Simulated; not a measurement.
**Simulated STM of Au(100)-c(2x2)-Cl, top site**

What would an STM show on Au(100)-c(2x2)-Cl, top site at several biases?

Calculated with an electronic-structure code; plane-wave DFT, PBE, built-in PAW, in the first sound run; inputs show where later runs differ.

Most raw output is cut from this account.

### 1. Set-up

The cell holds 9 atoms: 8 Au and 1 Cl. Cell: a = 4.080 Å, b = 4.080 Å, c = 25.547 Å, α = 90.0°, β = 90.0°, γ = 90.0°. Vacuum lies along c.

### 2. Relaxation

The structure is relaxed first, because levels and dipoles at a surface follow the positions of the outer atoms.

input.yaml reads:

```yaml
crystal:
  lattice:
    - [4.08, 0.0, 0.0]
    - [0.0, 4.08, 0.0]
    - [0.0, 0.0, 25.5471332885]
  atoms:
    - { symbol: Au, position: [0.0, 0.5, 0.3327183486] }
    - { symbol: Au, position: [0.5, 0.0, 0.3327183486] }
    - { symbol: Au, position: [0.0, 0.0, 0.4125707523] }
    - { symbol: Au, position: [0.5, 0.5, 0.4125707523] }
    - { symbol: Au, position: [0.0, 0.5, 0.492423156] }
    - { symbol: Au, position: [0.5, 0.0, 0.492423156] }
    - { symbol: Au, position: [0.0, 0.0, 0.5722755596] }
    - { symbol: Au, position: [0.5, 0.5, 0.5722755596] }
    - { symbol: Cl, position: [0.0, 0.0, 0.6672816514] }
kpoints:
  mp_grid: { grid: [7, 7, 1] }
hamiltonian:
  xc: pbe
scf:
  occupations: { method: fermi_dirac, width: 0.1 }
  convergence: { dr2_threshold: 1.0e-08 }
efield:
  axis: 3
  dipole_correction: true
  ramp_position: 0.97
  ramp_width: 0.06
relax:
  f_tol: 0.015
  max_steps: 90
  constraints: [{ sites: [0, 1, 2, 3] }]
output:
  write_potential: true
  write_density: true
  volumetric_format: npy
```

Started as:

```console
dft run input.yaml --threads 4 --pin off --max-ram 6144MiB --backend cpu --events-out ev --progress --plain --runs-dir out
```

Wall time 50 s (4 threads of Arm Neoverse V2, shared host); peak memory 1.2 GiB; 3.3 min of CPU time.

This run has no spin polarisation although its electron count is odd.

Step by step:

```
step  energy less that of the first step (eV)  largest force component (eV/Å)
   1                                   0.0000                          1.1529
   2                                  -0.1223                          0.1578
   3                                  -0.1255                          0.0430
   4                                  -0.1258                          0.0178
   5                                  -0.1259                          0.0032
```

The run keeps the 8 symmetry operations that it works with, so distortions that break them were not tested.

The atoms that moved most (Å):

| atom | dx | dy | dz | length |
| --- | --- | --- | --- | --- |
| Au7 | 0.000 | 0.000 | 0.199 | 0.199 |
| Au8 | 0.000 | 0.000 | 0.182 | 0.182 |
| Au5 | 0.000 | 0.000 | 0.112 | 0.112 |
| Au6 | 0.000 | 0.000 | 0.112 | 0.112 |
| Cl9 | 0.000 | 0.000 | 0.094 | 0.094 |

This step gave:

| Quantity | Value |
| --- | --- |
| energy at zero smearing | -106272.9788 eV |
| work function, upper face | 7.070 eV |
| work function, lower face | 5.081 eV |
| dipole along the normal | -0.1830 e·Å |
| step between the vacuum levels | 1.989 eV |

The relaxation took 5 steps and lowered the energy by 0.13 eV; the largest force on the free atoms ends at 0.0032 eV/Å.

The work function of the upper face is 7.07 eV.

### 3. Images and spectra

This step: plane-wave DFT, PBE, built-in PAW; Tersoff-Hamann images.

In the Tersoff-Hamann model the current follows the density of the states between the Fermi level and the bias, at the tip's place. That density is a faint tail, so the mesh is dense, empty bands are added and converged tightly, and narrow windows give the spectrum.

input.yaml reads:

```yaml
crystal:
  lattice:
    - [4.08, 0.0, 0.0]
    - [0.0, 4.08, 0.0]
    - [0.0, 0.0, 25.5471332885]
  atoms:
    - { symbol: Au, position: [0.0, 0.5, 0.3327183486] }
    - { symbol: Au, position: [0.5, 0.0, 0.3327183486] }
    - { symbol: Au, position: [0.0, 0.0, 0.4125707523] }
    - { symbol: Au, position: [0.5, 0.5, 0.4125707523] }
    - { symbol: Au, position: [0.0, 0.5, 0.4968169261] }
    - { symbol: Au, position: [0.5, 0.0, 0.4968169261] }
    - { symbol: Au, position: [0.0, 0.0, 0.5800475272] }
    - { symbol: Au, position: [0.5, 0.5, 0.5793869896] }
    - { symbol: Cl, position: [0.0, 0.0, 0.6709623706] }
kpoints:
  mp_grid: { grid: [14, 14, 1] }
hamiltonian:
  xc: pbe
scf:
  occupations: { method: fermi_dirac, width: 0.05 }
  convergence: { dr2_threshold: 1.0e-09 }
  n_extra_bands: 20
efield:
  axis: 3
  dipole_correction: true
  ramp_position: 0.97
  ramp_width: 0.06
output:
  band_densities:
    - { e_range: [-0.3, 0] }
    - { e_range: [-1.0, 0] }
    - { e_range: [-2.0, 0] }
    - { e_range: [0, 0.3] }
    - { e_range: [0, 1.0] }
    - { e_range: [0, 2.0] }
    - { e_range: [-2.0, -1.8] }
    - { e_range: [-1.8, -1.6] }
    - { e_range: [-1.6, -1.4] }
    - { e_range: [-1.4, -1.2] }
    - { e_range: [-1.2, -1.0] }
    - { e_range: [-1.0, -0.8] }
    - { e_range: [-0.8, -0.6] }
    - { e_range: [-0.6, -0.4] }
    - { e_range: [-0.4, -0.2] }
    - { e_range: [-0.2, 0.0] }
    - { e_range: [0.0, 0.2] }
    - { e_range: [0.2, 0.4] }
    - { e_range: [0.4, 0.6] }
    - { e_range: [0.6, 0.8] }
    - { e_range: [0.8, 1.0] }
    - { e_range: [1.0, 1.2] }
    - { e_range: [1.2, 1.4] }
    - { e_range: [1.4, 1.6] }
    - { e_range: [1.6, 1.8] }
    - { e_range: [1.8, 2.0] }
  band_residual_tolerance: 0.0001
  dos: { projected: true, e_range: [-5, 4] }
  write_potential: true
  write_density: true
  volumetric_format: npy
```

It took 65 s on 4 threads; peak memory 2.1 GiB; 4.2 min of CPU time.

Numbers from this step:

```
energy at zero smearing        : -106272.9673 eV
work function, upper face      : 7.024 eV
work function, lower face      : 5.033 eV
dipole along the normal        : -0.1832 e·Å
decay constant at -0.3 V       : 1.550 Å⁻¹
decay constant at -1 V         : 1.568 Å⁻¹
decay constant at -2 V         : 1.587 Å⁻¹
decay constant at +0.3 V       : 1.519 Å⁻¹
decay constant at +1 V         : 1.414 Å⁻¹
decay constant at +2 V         : 1.357 Å⁻¹
step between the vacuum levels : 1.992 eV
```

Tip height over the top atom over a1 and a2. Constant current at the density 4.699e-06 e/Å^3, sample bias +0.3 V.

Ten even steps from '0' (1.84 Å) to '9' (3.36 Å), each cell a mean:
```
999999988877665556677888999999
999999988877665556677888999999
999999888776655555667788899999
999998887776655455667778889999
998888877766554445566777888889
888887777665544344556677778888
877777766554433333445566777777
777776665544322222344556667777
666666554433211111233445566666
666555544332110001123344555566
555555443322100000122334455555
665555544332110001123344555556
666665554433211111233445556666
777666655543322122334555666677
777777666554433233445566677777
888887776655443334455667778888
888888877665544444556677888888
999988887766555455566778888999
999999888776655555667788899999
999999988777665556677788999999
999999988877665556677888999999
999999988877665556677888999999
```
Columns: a1 from 0 to 0.967; rows upwards: a2 from 0 to 0.967.

Tip height over the top atom over a1 and a2. Constant current at the density 4.916e-08 e/Å^3, sample bias +0.3 V.

Values in Å, 12 rows by 16 columns, each cell a mean:
```
4.75 4.73 4.71 4.66 4.60 4.54 4.47 4.41 4.40 4.44 4.50 4.57 4.63 4.68 4.72 4.74
4.71 4.70 4.67 4.63 4.57 4.50 4.43 4.37 4.36 4.40 4.46 4.53 4.60 4.65 4.69 4.71
4.65 4.64 4.61 4.56 4.50 4.43 4.36 4.30 4.28 4.32 4.39 4.46 4.53 4.58 4.62 4.64
4.57 4.55 4.52 4.48 4.41 4.34 4.26 4.20 4.18 4.22 4.30 4.37 4.44 4.50 4.54 4.56
4.47 4.46 4.43 4.38 4.31 4.23 4.14 4.08 4.06 4.11 4.18 4.27 4.34 4.40 4.44 4.47
4.41 4.40 4.37 4.31 4.25 4.16 4.07 4.00 3.99 4.03 4.11 4.20 4.28 4.34 4.38 4.41
4.43 4.42 4.38 4.33 4.26 4.18 4.09 4.03 4.01 4.05 4.13 4.22 4.30 4.36 4.40 4.43
4.51 4.49 4.46 4.41 4.35 4.27 4.19 4.12 4.11 4.15 4.23 4.31 4.38 4.44 4.48 4.50
4.60 4.59 4.56 4.51 4.45 4.38 4.30 4.24 4.23 4.27 4.34 4.41 4.48 4.54 4.58 4.60
4.68 4.66 4.64 4.59 4.53 4.46 4.39 4.33 4.32 4.35 4.42 4.49 4.56 4.61 4.65 4.67
4.73 4.72 4.69 4.65 4.59 4.52 4.45 4.39 4.38 4.42 4.48 4.55 4.62 4.67 4.70 4.73
4.75 4.74 4.71 4.67 4.61 4.54 4.47 4.42 4.41 4.44 4.51 4.58 4.64 4.69 4.73 4.75
```
Columns: a1 from 0 to 0.967; rows upwards: a2 from 0 to 0.967.

Tip height over the top atom over a1 and a2. Constant current at the density 1.672e-07 e/Å^3, sample bias +1 V.

Ten even steps from '_' (4.21 Å) to '@' (4.70 Å), each cell a mean:
```
@@@@@@@@@@%%%%%%####**++++++======++++++**####%%%%%%@@@@@@@@
@@@@@@@@@@%%%%####****++++==========++++****####%%%%@@@@@@@@
@@@@@@@@%%%%%%####****++++==========++++****####%%%%%%@@@@@@
%%%%%%%%%%######****++======------======++****######%%%%%%%%
%%%%%%%%######****++====--------------====++****######%%%%%%
##########****++++====----::::::::::----====++++****########
**********++++++====----::::......::::----====++++++********
******++++++====----::::..............::::----====++++++****
++++++++======----::::....__________....::::----======++++++
++++========----::::....______________....::::----========++
==========------::::....______________....::::------========
++==========----::::....______________....::::----==========
++++++++======----::::....__________....::::----======++++++
++++++++++++====----::::..............::::----====++++++++++
**********++++====----::::::......::::::----====++++********
########******++++====----::::::::::----====++++******######
%%%%%%######****++++====--------------====++++****######%%%%
%%%%%%%%%%######**++++======------======++++**######%%%%%%%%
@@@@@@%%%%%%####****++++==============++++****####%%%%%%@@@@
@@@@@@@@@@%%%%####****++++==========++++****####%%%%@@@@@@@@
@@@@@@@@@@%%%%%%####**++++++======++++++**####%%%%%%@@@@@@@@
@@@@@@@@@@@@%%%%####****++++======++++****####%%%%@@@@@@@@@@
```
Columns: a1 from 0 to 0.967; rows upwards: a2 from 0 to 0.967.

Tip height over the top atom over a1 and a2. Constant current at the density 2.605e-06 e/Å^3, sample bias -0.3 V.

Values in Å, 12 rows by 16 columns, each cell a mean:
```
3.32 3.31 3.27 3.21 3.13 3.02 2.90 2.79 2.76 2.84 2.96 3.07 3.17 3.24 3.29 3.32
3.28 3.26 3.22 3.16 3.08 2.97 2.85 2.74 2.71 2.78 2.90 3.02 3.12 3.19 3.25 3.27
3.19 3.17 3.13 3.07 2.98 2.87 2.74 2.63 2.60 2.67 2.80 2.92 3.02 3.10 3.15 3.18
3.07 3.05 3.01 2.94 2.85 2.73 2.59 2.47 2.44 2.52 2.66 2.79 2.89 2.97 3.03 3.06
2.90 2.88 2.84 2.77 2.67 2.54 2.39 2.26 2.22 2.31 2.46 2.60 2.72 2.80 2.86 2.90
2.79 2.77 2.72 2.64 2.54 2.40 2.25 2.10 2.06 2.16 2.32 2.47 2.59 2.68 2.75 2.78
2.82 2.80 2.76 2.68 2.58 2.45 2.29 2.15 2.11 2.21 2.36 2.51 2.63 2.72 2.78 2.82
2.97 2.95 2.90 2.83 2.74 2.61 2.47 2.34 2.31 2.40 2.54 2.67 2.79 2.87 2.93 2.96
3.12 3.10 3.06 3.00 2.91 2.79 2.66 2.54 2.51 2.59 2.72 2.85 2.95 3.03 3.09 3.12
3.23 3.21 3.17 3.11 3.02 2.91 2.79 2.68 2.65 2.72 2.85 2.97 3.07 3.14 3.19 3.22
3.30 3.29 3.25 3.19 3.10 3.00 2.87 2.77 2.74 2.81 2.93 3.05 3.14 3.22 3.27 3.30
3.33 3.32 3.28 3.22 3.13 3.03 2.91 2.80 2.77 2.85 2.96 3.08 3.18 3.25 3.30 3.33
```
Columns: a1 from 0 to 0.967; rows upwards: a2 from 0 to 0.967.

Density over a1 and a2. Constant height 4.5 Å over the top atom, sample bias +1 V.

Values in units of 1e-7 e/Å³, 12 rows by 16 columns, each cell a mean:
```
3.0 2.9 2.7 2.4 2.1 1.8 1.6 1.5 1.4 1.5 1.7 1.9 2.2 2.5 2.8 2.9
2.7 2.6 2.5 2.2 1.9 1.7 1.5 1.4 1.3 1.4 1.6 1.8 2.1 2.3 2.6 2.7
2.3 2.3 2.1 1.9 1.7 1.5 1.3 1.2 1.2 1.2 1.4 1.6 1.8 2.0 2.2 2.3
1.9 1.9 1.8 1.6 1.4 1.3 1.1 1.0 1.0 1.1 1.2 1.3 1.5 1.7 1.8 1.9
1.6 1.6 1.5 1.3 1.2 1.1 1.0 0.9 0.9 0.9 1.0 1.1 1.3 1.4 1.5 1.6
1.5 1.4 1.3 1.2 1.1 1.0 0.9 0.8 0.8 0.9 0.9 1.0 1.2 1.3 1.4 1.4
1.5 1.5 1.4 1.3 1.1 1.0 0.9 0.9 0.9 0.9 1.0 1.1 1.2 1.3 1.4 1.5
1.7 1.7 1.6 1.4 1.3 1.1 1.0 1.0 0.9 1.0 1.1 1.2 1.4 1.5 1.6 1.7
2.1 2.0 1.9 1.7 1.5 1.3 1.2 1.1 1.1 1.1 1.3 1.4 1.6 1.8 2.0 2.1
2.5 2.4 2.3 2.0 1.8 1.6 1.4 1.3 1.2 1.3 1.5 1.7 1.9 2.1 2.3 2.5
2.9 2.8 2.6 2.3 2.0 1.8 1.5 1.4 1.4 1.5 1.6 1.9 2.2 2.4 2.7 2.8
3.0 2.9 2.7 2.4 2.1 1.8 1.6 1.5 1.4 1.5 1.7 2.0 2.3 2.6 2.8 3.0
```
Columns: a1 from 0 to 0.967; rows upwards: a2 from 0 to 0.967.

Local density of states 4 A over the top atom against energy, zero at the Fermi level; values in e/(Å³ eV):

```
energy (eV)  mean over the cell  over Cl (atom 9)  over Au (atom 7)
      -1.90              1.7e-7            3.8e-7            3.8e-7
      -1.70              1.8e-7            2.5e-7            2.5e-7
      -1.50              4.5e-7            5.9e-7            5.9e-7
      -1.30              8.8e-7            1.4e-6            1.4e-6
      -1.10              1.6e-6            2.2e-6            2.2e-6
      -0.90              1.5e-6            2.2e-6            2.2e-6
      -0.70              7.5e-7            1.6e-6            1.6e-6
      -0.50              4.0e-7            7.5e-7            7.5e-7
      -0.30              7.4e-7            1.7e-6            1.7e-6
      -0.10              2.9e-7            7.2e-7            7.2e-7
       0.10              7.3e-7            1.8e-6            1.8e-6
       0.30              4.9e-7            1.3e-6            1.3e-6
       0.50              5.6e-7            1.1e-6            1.1e-6
       0.70              4.9e-7            8.3e-7            8.3e-7
       0.90              1.1e-6            2.0e-6            2.0e-6
       1.10              1.1e-6            2.2e-6            2.2e-6
       1.30              6.9e-7            1.5e-6            1.5e-6
       1.50              8.8e-7            1.7e-6            1.7e-6
       1.70              1.6e-6            2.9e-6            2.9e-6
       1.90              3.9e-7            8.2e-7            8.2e-7
```

States from 0 to 2 eV. The planar mean of the window's density by height over the top atom:

```
height over the top atom (Å)  planar mean of the window's density (e/Å³)
                        1.50                                     0.00152
                        1.75                                      7.7e-4
                        2.00                                      3.9e-4
                        2.25                                      2.0e-4
                        2.50                                      9.9e-5
                        2.75                                      5.0e-5
                        3.00                                      2.5e-5
                        3.25                                      1.3e-5
                        3.50                                      6.3e-6
                        3.75                                      3.2e-6
                        4.00                                      1.6e-6
                        4.25                                      8.2e-7
                        4.50                                      4.2e-7
                        4.75                                      2.1e-7
                        5.00                                      1.1e-7
                        5.25                                      5.6e-8
                        5.50                                      2.9e-8
                        5.75                                      1.5e-8
                        6.00                                      7.3e-9
                        6.25                                      3.5e-9
                        6.50                                      1.6e-9
                        6.75                                     6.3e-10
```

Projected DOS per atom over height of the atomic layer and energy from the Fermi level. Layers: Au2 Au2 Au2 Au2 Cl from below.

Ten even steps from '_' (0.05 states/eV) to '@' (3.43 states/eV), each cell a mean:
```
__________
__________
__________
__________
__________
__________
__________
__________
__________
__________
________..
______..%%
______::@@
::..::::--
####****..
@@**==##..
%%++++**..
%%==**##..
##--==**..
####%%##..
++******::
==**++**..
```
Columns: height of the atomic layer (Å) from 8.5 to 17.1 (not evenly spaced); rows upwards: energy from the Fermi level (eV) from -4.97 to 3.92.

Band density in the ca plane at fractional y = 0.000, with atoms of Au and Cl within 0.2 Å of it.

Ten steps, logarithmic in the rise over the least value, from '0' (0.000 Å⁻³) to '9' (0.057 Å⁻³), each cell a mean:
```
33322456654322346888873687776310000000000000
33332334433333334456542567764210000000000000
33433233333334333234431245543100000000000000
45543222332355543333320122221000000000000000
56754222222367643332210001110000000000000000
57864222222368743332210000100000000000000000
46643222222356643332210011111000000000000000
44433223333344433234321134432100000000000000
33332233333333333346531456654210000000000000
33322345544322345677652577775310000000000000
33322567665322347999983685786310000000000000
```
Columns run along c (16.0 Å, from fractional 0.31 to 0.94 of the cell), rows up along a (4.1 Å). Atoms in or near the plane, at fractional coordinates: Au at (0.33, 0.50), Au at (0.41, 0.00), Au at (0.50, 0.50), Au at (0.58, 0.00), Cl at (0.67, 0.00).

Band density in the ca plane at fractional y = 0.000, with atoms of Au and Cl within 0.2 Å of it.

Values in Å⁻³, 6 rows by 16 columns, each cell a mean:
```
0.01 0.01 0.03 0.02 0.01 0.02 0.14 0.14 0.10 0.33 0.05 0.00 0.00 0.00 0.00 0.00
0.02 0.01 0.01 0.01 0.02 0.02 0.02 0.02 0.04 0.12 0.02 0.00 0.00 0.00 0.00 0.00
0.05 0.02 0.00 0.00 0.06 0.05 0.01 0.00 0.00 0.01 0.00 0.00 0.00 0.00 0.00 0.00
0.04 0.02 0.00 0.01 0.05 0.04 0.01 0.00 0.01 0.02 0.00 0.00 0.00 0.00 0.00 0.00
0.01 0.01 0.01 0.01 0.01 0.01 0.03 0.03 0.06 0.20 0.03 0.00 0.00 0.00 0.00 0.00
0.01 0.01 0.05 0.03 0.01 0.02 0.19 0.21 0.09 0.25 0.05 0.00 0.00 0.00 0.00 0.00
```
Columns run along c (16.0 Å, from fractional 0.31 to 0.94 of the cell), rows up along a (4.1 Å). Atoms in or near the plane, at fractional coordinates: Au at (0.33, 0.50), Au at (0.41, 0.00), Au at (0.50, 0.50), Au at (0.58, 0.00), Cl at (0.67, 0.00).

Band density in the ca plane at fractional y = 0.000, with atoms of Au and Cl within 0.2 Å of it.

Ten steps, logarithmic in the rise over the least value, from '0' (0.00 × 1e-1 Å⁻³) to '9' (8.56 × 1e-1 Å⁻³), each cell a mean:
```
11112588874211235899973689975310000000000000
22222466663222234677753689975210000000000000
44432233432244433345432467753200000000000000
67764111222467753222211345432100000000000000
68875211113688864211101122221000000000000000
68875211113689864211000112211000000000000000
67875211113578763211111233321000000000000000
56653122222356542233322356643100000000000000
33322355543223323566642578864200000000000000
22212577764211235788863689985310000000000000
11112578864211236899973676775310000000000000
```
Columns run along c (16.0 Å, from fractional 0.31 to 0.94 of the cell), rows up along a (4.1 Å). Atoms in or near the plane, at fractional coordinates: Au at (0.33, 0.50), Au at (0.41, 0.00), Au at (0.50, 0.50), Au at (0.58, 0.00), Cl at (0.67, 0.00).

By hand: a state at energy E under a flat barrier decays with κ = 0.512 √(barrier in eV) Å⁻¹. For the window at +0.3 V the mean barrier is 7.02 − (+0.15) = 6.87 eV, so κ = 1.34 Å⁻¹ for states at the zone centre; the fit gives 1.52 Å⁻¹. It is larger, as for states with momentum along the surface, which decay faster.

Over the biases and setpoints the corrugation runs from 0.33 to 1.5 Å.

[end of part 1 of 2]

[Logs are printed without paths, hosts, clocks, repeated set-up lines and the standing remarks that a program may print on its own settings, such as how far it seeks lower states.]

[Hosts, paths, dates, database ids (printed as entryN), source tags and the programs' standing remarks are cut or masked in the printed files.]
